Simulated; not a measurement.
**Li(100) + 1 layer Pb(100) / 5.0 Å vacuum / Li(100): current against voltage**

Wanted: I(V), the biased transmission and the potential profile of Li(100) + 1 layer Pb(100) / 5.0 Å vacuum / Li(100).

Program: an electronic-structure code. Level of theory: plane-wave DFT, PBE, PAW files; density and current solved under bias between two reservoirs (Landauer), atoms on ideal sites; PAW set soft_1. Results are calculated unless marked as measured.

## (1) The structure

The cell holds 29 atoms: 28 Li and 1 Pb. Its edges and angles: a = 3.510 Å, b = 3.510 Å, c = 66.739 Å, α = 90.0°, β = 90.0°, γ = 90.0°. It derives from Li and Pb. Regions: left lead, 15 atoms (14 Li and 1 Pb); right lead, 14 atoms (14 Li). Vacuum lies along c.

## (2) Current against voltage

The density is solved on a 6×6 mesh with one point along the slab's normal, since vacuum closes the cell; the transmission takes a finer 12×12 mesh, because tunnelling weighs small parts of the zone. The current is taken at 300 K, and the energy step of 0.036 eV resolves that Fermi function; the density is filled with the wider smearing of 0.1 eV, which the coarser mesh needs. The outer part of each lead acts as a reservoir. Both signs of the bias are run because the two electrodes differ.

File input.yaml:

```yaml
crystal:
  lattice:
    - [3.51, 0.0, 0.0]
    - [0.0, 3.51, 0.0]
    - [0.0, 0.0, 66.7386810629]
  atoms:
    - { symbol: Li, position: [0.0, 0.0, 0.1048866997] }
    - { symbol: Li, position: [0.5, 0.5, 0.1311832937] }
    - { symbol: Li, position: [0.0, 0.0, 0.1574798877] }
    - { symbol: Li, position: [0.5, 0.5, 0.1837764817] }
    - { symbol: Li, position: [0.0, 0.0, 0.2100730757] }
    - { symbol: Li, position: [0.5, 0.5, 0.2363696697] }
    - { symbol: Li, position: [0.0, 0.0, 0.2626662637] }
    - { symbol: Li, position: [0.5, 0.5, 0.2889628577] }
    - { symbol: Li, position: [0.0, 0.0, 0.3152594517] }
    - { symbol: Li, position: [0.5, 0.5, 0.3415560457] }
    - { symbol: Li, position: [0.0, 0.0, 0.3678526397] }
    - { symbol: Li, position: [0.5, 0.5, 0.3941492337] }
    - { symbol: Li, position: [0.0, 0.0, 0.4204458277] }
    - { symbol: Li, position: [0.5, 0.5, 0.4467424217] }
    - { symbol: Pb, position: [0.0, 0.0, 0.4783385071] }
    - { symbol: Li, position: [0.0, 0.0, 0.5532575783] }
    - { symbol: Li, position: [0.5, 0.5, 0.5795541723] }
    - { symbol: Li, position: [0.0, 0.0, 0.6058507663] }
    - { symbol: Li, position: [0.5, 0.5, 0.6321473603] }
    - { symbol: Li, position: [0.0, 0.0, 0.6584439543] }
    - { symbol: Li, position: [0.5, 0.5, 0.6847405483] }
    - { symbol: Li, position: [0.0, 0.0, 0.7110371423] }
    - { symbol: Li, position: [0.5, 0.5, 0.7373337363] }
    - { symbol: Li, position: [0.0, 0.0, 0.7636303303] }
    - { symbol: Li, position: [0.5, 0.5, 0.7899269243] }
    - { symbol: Li, position: [0.0, 0.0, 0.8162235183] }
    - { symbol: Li, position: [0.5, 0.5, 0.8425201123] }
    - { symbol: Li, position: [0.0, 0.0, 0.8688167063] }
    - { symbol: Li, position: [0.5, 0.5, 0.8951133003] }
kpoints:
  mp_grid: { grid: [6, 6, 1] }
hamiltonian:
  xc: pbe
  pseudopotentials: { kind: paw, paw: { folder: soft_1 } }
scf:
  occupations: { method: fermi_dirac, width: 0.1 }
  max_iter: 80
output:
  current_voltage:
    leads: [[6, 8], [21, 23]]
    bias: [0.5, -0.5, 1.0, -1.0]
    kmesh: [12, 12]
    de: 0.036
    electrode_ends: [14, 15]
  write_potential: true
  write_density: true
  volumetric_format: npy
  elf: true
```

Command:

```bash
$ dft run input.yaml --threads 4 --pin off --max-ram 15360MiB --backend cpu --events-out ev --progress --plain --runs-dir out
```

Numbers of over 12 decimals in the logs are rounded to 6 here.

The program printed:

```text
Engine: dft, aarch64-unknown-linux-gnu
Pseudopotentials: kind: paw
Pseudopotential: Li, paw, valence charge 3, recommended cutoff 420 eV (normal), soft_1/Li.paw
Pseudopotential: Pb, paw, valence charge 14, recommended cutoff 420 eV (normal), soft_1/Pb.paw
Functional definition: PBE
  parameter kappa = 0.804
  parameter beta = 0.066725
  exchange = pbe_x(kappa = kappa, mu = beta*pi^2/3)
  correlation = pbe_c(beta = beta)
Crystal: 29 atoms, lattice volume = 822.227 Å³
Basis set: ecut = 420 eV, 16043 PW (Γ)
Bands: 78, of which v1, the nominal top of the filled ones, is band 49 counted from 1 (48 counted from 0)
Symmetry: 8 space group operations
Space group: P4mm (ITA 99), of the structure as read, at distance tolerance 9.4e-5 Å
k-points: 10 of 36
Non-local potential: Li, projectors of the file, l = 0: 3, l = 1: 2, l = 2: 1
Non-local potential: Pb, projectors of the file, l = 0: 2, l = 1: 2, l = 2: 2, l = 3: 1
PAW form: soft (Blöchl's): semilocal exchange-correlation on the pseudo side does not see the compensation charge
PAW one-centre angular grid: Li, 110 points (default); XC on 96 Gauss nodes
PAW one-centre angular grid: Pb, 590 points (default); XC on 64 Gauss nodes
Initial wavefunctions: pseudopotential atomic-orbital guess
Functional: x = pbe(κ = 0.804, μ = 0.219515), c = pbe(β = 0.066725)
SCF iter   1: F=—  HF=-17641.830760 eV  |F-HF|=—  |Δ(HF+E_count)|=         —  Δρ=8.98e-3  dr2=6.50e1  ethr=3.10e-3  ⟨swp⟩=13.6  Hψ=5563  notcnv=0  defer=46
preconditioner: auto → LDOS  [metal: Δε(μ)=0.019 eV  Ē_g=4.116 eV  σ=0.100 eV  W_gap=0.05  n_scr=100 (ndim 8)  ℏωp=7.3 eV  f_vac=0.146  D(μ)=14.02/eV (n_scr^D=36)  β→1.0]
SCF iter   2: F=—  HF=-17640.265706 eV  |F-HF|=—  |Δ(HF+E_count)|=    1.57e0  Δρ=7.88e-3  dr2=8.48e1  ethr=3.10e-3  ⟨swp⟩=7.3  Hψ=2662  notcnv=0  defer=92
SCF iter   3: F=—  HF=-17639.305750 eV  |F-HF|=—  |Δ(HF+E_count)|=   9.60e-1  Δρ=1.99e-3  dr2=1.81e0  ethr=3.10e-3  ⟨swp⟩=7.0  Hψ=1930  notcnv=0  defer=57
SCF iter   4: F=—  HF=-17639.240108 eV  |F-HF|=—  |Δ(HF+E_count)|=   6.56e-2  Δρ=7.14e-4  dr2=3.95e-2  ethr=1.85e-3  ⟨swp⟩=3.1  Hψ=962  notcnv=0  defer=60
SCF iter   5: F=—  HF=-17639.239674 eV  |F-HF|=—  |Δ(HF+E_count)|=   4.34e-4  Δρ=4.95e-4  dr2=4.63e-3  ethr=4.03e-5  ⟨swp⟩=2.7  Hψ=1093  notcnv=0  defer=64
SCF iter   6: F=—  HF=-17639.239175 eV  |F-HF|=—  |Δ(HF+E_count)|=   4.99e-4  Δρ=1.11e-4  dr2=1.41e-3  ethr=4.72e-6  ⟨swp⟩=2.3  Hψ=877  notcnv=0  defer=64
SCF iter   7: F=—  HF=-17639.239188 eV  |F-HF|=—  |Δ(HF+E_count)|=   1.38e-5  Δρ=2.88e-5  dr2=3.54e-5  ethr=1.44e-6  ⟨swp⟩=1.7  Hψ=719  notcnv=0  defer=63
SCF iter   8: F=—  HF=-17639.239220 eV  |F-HF|=—  |Δ(HF+E_count)|=   3.15e-5  Δρ=8.46e-6  dr2=2.57e-6  ethr=3.62e-8  ⟨swp⟩=2.0  Hψ=1004  notcnv=0  defer=63
SCF iter   9: F=—  HF=-17639.239220 eV  |F-HF|=—  |Δ(HF+E_count)|=   4.02e-7  Δρ=3.36e-6  dr2=4.08e-7  ethr=2.62e-9  ⟨swp⟩=2.0  Hψ=972  notcnv=0  defer=63
SCF iter  10: F=-17639.239220 eV  HF=-17639.239220 eV  |F-HF|=5.36e-8  |Δ(HF+E_count)|=   4.64e-9  Δρ=1.48e-6  dr2=7.07e-8  ethr=1.02e-10  ⟨swp⟩=22.3  Hψ=4225  notcnv=0
SCF 1 converged in 10 iterations: F = -17639.239220 eV  dr2 = 7.07e-8
  greatest PAW one-centre occupation: 1.000 electrons in one spin orbital (limit 2), on the Li atom at site 15 (counted from 0), in its partial waves of l = 0
bias +0 V, iteration  1: dr2 1.38e-3 eV, mean Fermi level 0.3064 eV
bias +0 V, iteration  2: dr2 1.38e-4 eV, mean Fermi level 0.3090 eV
bias +0 V, iteration  3: dr2 2.63e-5 eV, mean Fermi level 0.3092 eV
bias +0 V, iteration  4: dr2 1.82e-6 eV, mean Fermi level 0.3094 eV
bias +0 V, iteration  5: dr2 1.24e-7 eV, mean Fermi level 0.3096 eV
bias +0 V, iteration  6: dr2 1.39e-8 eV, mean Fermi level 0.3097 eV
bias +0.5 V, iteration  1: dr2 1.63e2 eV, mean Fermi level 0.2945 eV
bias +0.5 V, iteration  2: dr2 8.49e-1 eV, mean Fermi level 0.2932 eV
bias +0.5 V, iteration  3: dr2 1.75e-2 eV, mean Fermi level 0.3000 eV
bias +0.5 V, iteration  4: dr2 6.38e-5 eV, mean Fermi level 0.2998 eV
bias +0.5 V, iteration  5: dr2 1.53e-5 eV, mean Fermi level 0.2999 eV
bias +0.5 V, iteration  6: dr2 2.21e-5 eV, mean Fermi level 0.2998 eV
bias +0.5 V, iteration  7: dr2 2.14e-6 eV, mean Fermi level 0.2999 eV
bias +0.5 V, iteration  8: dr2 1.47e-7 eV, mean Fermi level 0.2999 eV
bias +0.5 V, iteration  9: dr2 2.37e-8 eV, mean Fermi level 0.2999 eV
bias -0.5 V, iteration  1: dr2 1.86e-2 eV, mean Fermi level 0.3193 eV
bias -0.5 V, iteration  2: dr2 8.42e-5 eV, mean Fermi level 0.3194 eV
bias -0.5 V, iteration  3: dr2 9.92e-6 eV, mean Fermi level 0.3192 eV
bias -0.5 V, iteration  4: dr2 1.58e-6 eV, mean Fermi level 0.3192 eV
bias -0.5 V, iteration  5: dr2 9.20e-8 eV, mean Fermi level 0.3191 eV
bias +1 V, iteration  1: dr2 3.70e-1 eV, mean Fermi level 0.2923 eV
bias +1 V, iteration  2: dr2 6.64e-2 eV, mean Fermi level 0.2899 eV
bias +1 V, iteration  3: dr2 5.21e-4 eV, mean Fermi level 0.2907 eV
bias +1 V, iteration  4: dr2 1.35e-4 eV, mean Fermi level 0.2904 eV
bias +1 V, iteration  5: dr2 8.45e-6 eV, mean Fermi level 0.2903 eV
bias +1 V, iteration  6: dr2 2.04e-6 eV, mean Fermi level 0.2903 eV
bias +1 V, iteration  7: dr2 1.01e-7 eV, mean Fermi level 0.2902 eV
bias +1 V, iteration  8: dr2 9.65e-8 eV, mean Fermi level 0.2902 eV
bias -1 V, iteration  1: dr2 4.84e-1 eV, mean Fermi level 0.3302 eV
bias -1 V, iteration  2: dr2 8.93e-2 eV, mean Fermi level 0.3280 eV
bias -1 V, iteration  3: dr2 5.38e-3 eV, mean Fermi level 0.3289 eV
bias -1 V, iteration  4: dr2 1.96e-4 eV, mean Fermi level 0.3286 eV
bias -1 V, iteration  5: dr2 1.06e-5 eV, mean Fermi level 0.3284 eV
bias -1 V, iteration  6: dr2 6.42e-6 eV, mean Fermi level 0.3283 eV
bias -1 V, iteration  7: dr2 4.59e-7 eV, mean Fermi level 0.3283 eV
bias -1 V, iteration  8: dr2 2.30e-8 eV, mean Fermi level 0.3283 eV
transmission: 99 of 924 steps passed
transmission: 191 of 924 steps passed
[...]
transmission: 924 of 924 steps passed
WARN: The output density's exchange-correlation potential varies sharply where the density is thin. Do not read a vacuum level from v_tot or v_xc, or from such a field of the output density. On a cell that repeats whose density bears no net charge and no dipole along the vacuum's axis use v_es (v_loc + v_h of the components); under efield.dipole_correction with no amplitude use v_es + v_field, which holds any externa [...]
SCF converged after 10 iterations
Free energy (F): -17639.239220 eV
Harris-Foulkes:  -17639.239220 eV  (|F-HF|=5.36e-8)
Internal energy: -17638.747508 eV  (E = F + TS)
E sigma→0 (E₀):  -17638.993364 eV
Entropy (-TS):   -0.491712 eV (-16.956 meV/atom)
Fermi energy:    0.308391 eV
--- Per-component energies (eV) ---
  E_band       = -2801.731705
  E_kinetic    = 722.490429
  E_local      = -40140.384612  (includes V_loc(G=0)·N_el)
  E_nonlocal   = -250.144623
  E_hartree    = 19024.745543
  E_xc         = -430.583523
  E_vxc        = -427.780984  (∫ρ·V_xc dr)
  E_paw        = -11065.887583  (= ΣΔE_a)
  E_vpaw       = -755.443091  (= ΣTr[D̂ρ^β])
  E_aug_tail   = 0.007184  (compensation charges beyond the density's cutoff)
  E_ewald      = 14501.009675
  E_smearing   = -0.491712  (= −TS)
  E_closure    = -0.000000  (closes the sum)
  Σ components = -17639.239220   (vs F -17639.239220, Δ=0.00e0)
--- Band table (eV; the first three rows and the last of 10) ---
  k-point 0: bands = [... 45 lower, -1.6784, -1.3012, -1.1435, -0.7745, -0.5535, -0.1765, 0.0812, 0.4788, ... 25 higher]
  k-point 1: bands = [... 45 lower, -1.4262, -1.0433, -0.8953, -0.5217, -0.3108, 0.0682, 0.3160, 0.7121, ... 25 higher]
  k-point 2: bands = [... 45 lower, -0.7448, -0.6814, -0.3311, -0.1933, 0.1369, 0.3262, 0.6282, 0.8237, ... 25 higher]
  k-point 9: bands = [... 45 lower, 1.0541, 1.1054, 1.1054, 1.4176, 1.4176, 1.4967, 1.4967, 1.8814, ... 25 higher]
--- Current–voltage curve ---
  leads      : [6, 8] from 7.00 to 29.81 and [21, 23] from 36.92 to 59.74 Å, reservoirs outside 21.52 and 45.22
  electrodes : end at 31.92 and 36.92 Å
  density    : 130 bands, filled at a thermal energy of 1.000e-1 eV; current at 300 K
  bias (V)   current (A)   every other point   every other energy   edges, levels   drop (V)   electrons moved   misfit (meV)   iterations
        +0      0.0000e0            0.0000e0             0.0000e0        0.0000e0     +0.000            0.00e0           17.2   6
      +0.5     6.7383e-6           6.4816e-6            6.7349e-6       1.3476e-9     +0.459           1.23e-2           12.8   9
      -0.5    -5.1772e-6          -5.3946e-6           -5.1823e-6      1.8013e-10     -0.466          -1.30e-2           18.2   5
        +1     1.4211e-5           1.4553e-5            1.4232e-5       1.4635e-9     +0.904           2.31e-2           21.3   8
        -1    -8.7498e-6          -9.2304e-6           -8.7583e-6       3.2663e-9     -0.939          -2.68e-2           23.4   8
  At 0 V the conductance is 1.1869e-5 S, 9.6335e13 S/m².
```

Run time: 13 min. Hardware: 4 threads of Arm Neoverse V1, shared host; peak memory 2.8 GiB; 47 min of CPU time.

Numbers from this step:

- free energy: -17639.2392 eV
- energy at zero smearing: -17638.9934 eV
- Fermi energy: 0.3084 eV
- conductance at 0 V: 9.63e13 S/m²
- conductance at 0 V per cell: 0.1532 G₀
- current at 0.5 V: 6.74e-6 A
- voltage drop at 0.5 V: 0.4589 V
- current at -0.5 V: -5.18e-6 A
- voltage drop at -0.5 V: -0.4660 V
- current at 1 V: 1.42e-5 A
- voltage drop at 1 V: 0.9043 V
- current at -1 V: -8.75e-6 A
- voltage drop at -1 V: -0.9394 V
- cell area: 12.32 Å²
- I/V at the lowest positive bias, per cell: 0.1739 G₀

Cell area 12.320 Å². Table of current through one cell, I by bias:

| bias (V) | current through one cell, I (μA) |
| --- | --- |
| -1.000 | -8.75 |
| -0.500 | -5.18 |
| 0.000 | 0 |
| 0.500 | 6.74 |
| 1.000 | 14.2 |

Curves for up to five of the biases; the window between the two Fermi levels is ±V/2. Transmission per spin, zone mean against energy, zero at the mean Fermi level; read off at these points:

```csv
energy (eV),0 V,0.5 V,-0.5 V,1 V,-1 V
-0.792,-,-,-,0.0929,0.0756
-0.720,-,-,-,0.0983,0.0856
-0.648,-,-,-,0.116,0.0881
-0.612,-,-,-,0.136,0.0847
-0.540,-,0.127,0.115,0.136,0.0946
-0.468,-,0.136,0.115,0.134,0.0954
-0.396,-,0.140,0.117,0.143,0.0960
-0.360,-,0.148,0.121,0.172,0.103
-0.288,0.142,0.151,0.120,0.165,0.113
-0.216,0.139,0.156,0.126,0.169,0.112
-0.180,0.145,0.168,0.130,0.171,0.0970
-0.144,0.138,0.174,0.128,0.172,0.102
-0.108,0.149,0.172,0.131,0.174,0.107
-0.036,0.152,0.172,0.147,0.178,0.103
0.000,0.149,0.180,0.135,0.195,0.117
0.036,0.156,0.177,0.152,0.208,0.120
0.108,0.163,0.179,0.138,0.205,0.114
0.144,0.164,0.181,0.138,0.189,0.114
0.180,0.173,0.180,0.137,0.194,0.123
0.216,0.158,0.188,0.140,0.197,0.121
0.252,0.173,0.193,0.151,0.199,0.120
0.288,0.154,0.197,0.128,0.203,0.124
0.360,-,0.196,0.143,0.209,0.124
0.396,-,0.198,0.145,0.204,0.128
0.468,-,0.196,0.149,0.212,0.130
0.540,-,0.182,0.153,0.225,0.129
0.612,-,-,-,0.248,0.136
0.648,-,-,-,0.223,0.138
0.720,-,-,-,0.198,0.142
0.792,-,-,-,0.199,0.154
```

Table of open channels of the leads at 0 V, zone mean by energy, zero at the Fermi level:

| energy (eV) | channels left | channels right |
| --- | --- | --- |
| -0.288 | 1.03 | 1.03 |
| -0.252 | 1.03 | 1.03 |
| -0.216 | 1.12 | 1.06 |
| -0.180 | 1.12 | 1.12 |
| -0.144 | 1.17 | 1.17 |
| -0.108 | 1.17 | 1.17 |
| -0.072 | 1.17 | 1.17 |
| -0.036 | 1.17 | 1.17 |
| 0.000 | 1.20 | 1.23 |
| 0.036 | 1.23 | 1.23 |
| 0.072 | 1.23 | 1.17 |
| 0.108 | 1.23 | 1.23 |
| 0.144 | 1.28 | 1.26 |
| 0.180 | 1.28 | 1.28 |
| 0.216 | 1.28 | 1.23 |
| 0.252 | 1.34 | 1.34 |
| 0.288 | 1.34 | 1.34 |

Table of Hartree potential energy less that at 0 V, planar mean by z:

```
z (Å)  0.5 V (eV)  -0.5 V (eV)  1 V (eV)  -1 V (eV)
  0.0     -0.0114      0.00951   -0.0216     0.0196
  2.5       0.113       -0.113     0.228     -0.228
  5.0       0.225       -0.224     0.453     -0.449
  7.5       0.240       -0.240     0.480     -0.482
 10.0       0.240       -0.241     0.481     -0.483
 12.5       0.237       -0.236     0.473     -0.474
 15.0       0.227       -0.233     0.453     -0.469
 17.5       0.224       -0.227     0.445     -0.459
 20.0       0.220       -0.221     0.435     -0.445
 22.5       0.219       -0.224     0.433     -0.453
 25.0       0.224       -0.228     0.443     -0.461
 27.5       0.224       -0.228     0.446     -0.460
 30.0       0.213       -0.220     0.412     -0.446
 32.5       0.227       -0.231     0.423     -0.469
 35.0     -0.0382       0.0540   -0.0681      0.127
 37.5      -0.253        0.254    -0.491      0.510
 40.0      -0.241        0.245    -0.468      0.493
 42.5      -0.245        0.247    -0.492      0.496
 45.0      -0.237        0.241    -0.463      0.485
 47.5      -0.237        0.244    -0.466      0.491
 50.0      -0.246        0.246    -0.489      0.496
 52.5      -0.251        0.251    -0.501      0.504
 55.0      -0.257        0.258    -0.514      0.517
 57.5      -0.261        0.260    -0.522      0.520
 60.0      -0.265        0.264    -0.530      0.529
 62.5      -0.216        0.217    -0.432      0.434
 65.0     -0.0975       0.0963    -0.195      0.194
```

Electrostatic potential energy in the ca plane at fractional y = 0.000, with atoms of Li and Pb within 0.2 Å of it. With pseudopotentials it is smooth inside the atoms' cores, unlike the true potential.

Values in eV, 5 rows by 16 columns, each cell a mean:
```
  2 -15  -9   3  -3 -20   0   2 -24 -37  -5   4   2  -7 -18   1
  3   1   1   3   2   0   2   3  -3  -9   2   4   3   1   0   3
  3   3   3   3   3   3   3   3   2   1   3   4   3   2   2   3
  3  -1   0   3   1  -2   2   3  -8 -18   1   4   3   0  -2   2
  2 -21 -13   2  -5 -27   0   2 -27 -37  -7   3   2 -10 -25   1
```
Columns run along c (16.0 Å, from fractional 0.34 to 0.58 of the cell; values clipped at the 3rd and 97th percentile), rows up along a (3.5 Å). Atoms in or near the plane, at fractional coordinates: Li at (0.37, 0.00), Li at (0.42, 0.00), Pb at (0.48, 0.00), Li at (0.55, 0.00).

ELF in the ca plane at fractional y = 0.000, with atoms of Li and Pb within 0.2 Å of it. It is the smooth field of the valence electrons, not physical close to the nuclei.

Ten even steps from '0' (0.09 × 1e-1) to '9' (9.76 × 1e-1), each cell a mean:
```
64117820366302870144433310144442000001882046
65200001566510000244433433444431000100000266
66531125666653113455433333444320000222123676
66666666666666555555443333322110001246677776
66666666666666665555443322221100001256777776
66654456666665444555443333333210000244456776
66410013566531001355433344444421000110001466
65103400466400430144433421244431000000440156
64029940356304991044433300034442000003994036
```
Columns run along c (16.0 Å, from fractional 0.34 to 0.58 of the cell), rows up along a (3.5 Å). Atoms in or near the plane, at fractional coordinates: Li at (0.37, 0.00), Li at (0.42, 0.00), Pb at (0.48, 0.00), Li at (0.55, 0.00).

Valence density in the ca plane at fractional y = 0.000, with atoms of Li and Pb within 0.2 Å of it. It is the smooth field of the valence electrons, not physical close to the nuclei.

Ten steps, logarithmic in the rise over the least value, from '0' (0.0 e/Å³) to '9' (7.6 e/Å³), each cell a mean:
```
00137841000015872001124799864200000002785111
00012210000011221001113577652100000000121111
11000000001110000001112344431000000000001111
01110000000111000000111222211000000000001111
00111110000111000000111122110000000000001111
01100000001111000001111233221000000000001111
00001110001101110001112456532100000000011111
00015621000013651001123688863100000001563111
00149961000016993101124799974200000003996111
```
Columns run along c (16.0 Å, from fractional 0.34 to 0.58 of the cell), rows up along a (3.5 Å). Atoms in or near the plane, at fractional coordinates: Li at (0.37, 0.00), Li at (0.42, 0.00), Pb at (0.48, 0.00), Li at (0.55, 0.00).

The biased cycles converged, and the potential of a lead differs from one period to the next by at most 23 meV, within some hundredths of an eV as wanted.

By hand: at 1 V the transmission averages 0.183 per spin between −V/2 and V/2, so I ≈ G0 T V = 7.748×10⁻⁵ S × 0.183 × 1 V = 1.4e-5 A, against 1.4e-5 A from the program's sum.

## (3) Slope of the curve

This step: plane-wave DFT, PBE, PAW files; density and current solved under bias between two reservoirs (Landauer), differences of the sweep; PAW set soft_1.

Table of dI/dV by differences by bias:

```csv
bias (V),dI/dV by differences (G0 a cell)
-0.750,0.0922
-0.250,0.134
0.250,0.174
0.750,0.193
```

Rectification, by row:

```csv
|V| (V),I(+V) / |I(-V)|
0.5,1.302
1,1.624
```

## (4) Summary of results

```yaml
conductance_at_0_v: 9.6e13 S/m²
current_density_at_minus_1_v: -7.10e13 A/m²
current_density_at_minus_0p5_v: -4.20e13 A/m²
current_density_at_0p5_v: 5.47e13 A/m²
current_density_at_1_v: 1.15e14 A/m²
voltage_drop_at_1_v: 0.904 V
```

**Reading.** The junction passes 1.2e14 A/m² at 1 V and has a conductance of 9.6e13 S/m² at 0 V. With 0.15 G0 per surface cell the junction lies between tunnelling and contact. 90.4 % of the bias falls between the cuts in the two leads at 1 V, the rest at the reservoirs. From 0.5 to 1 V in size, I/V changes by a factor of 1.1 on the positive branch (near linear) and 0.85 on the negative one (sublinear). At ±1 V the current is 1.6 times larger when the lower lead has the higher Fermi level, and the half mesh gives the same sense (1.6). On every other k-point the current differs by up to 5.5 % (at -1 V), a sign, though no proof, that the mesh serves. Spin-orbit coupling is left out, which matters for Pb.

[Logs are printed without paths, hosts, clocks, repeated set-up lines and the standing remarks that a program may print on its own settings, such as how far it seeks lower states.]

[Hosts, paths, dates, database ids (printed as entryN), source tags and the programs' standing remarks are cut or masked in the printed files.]
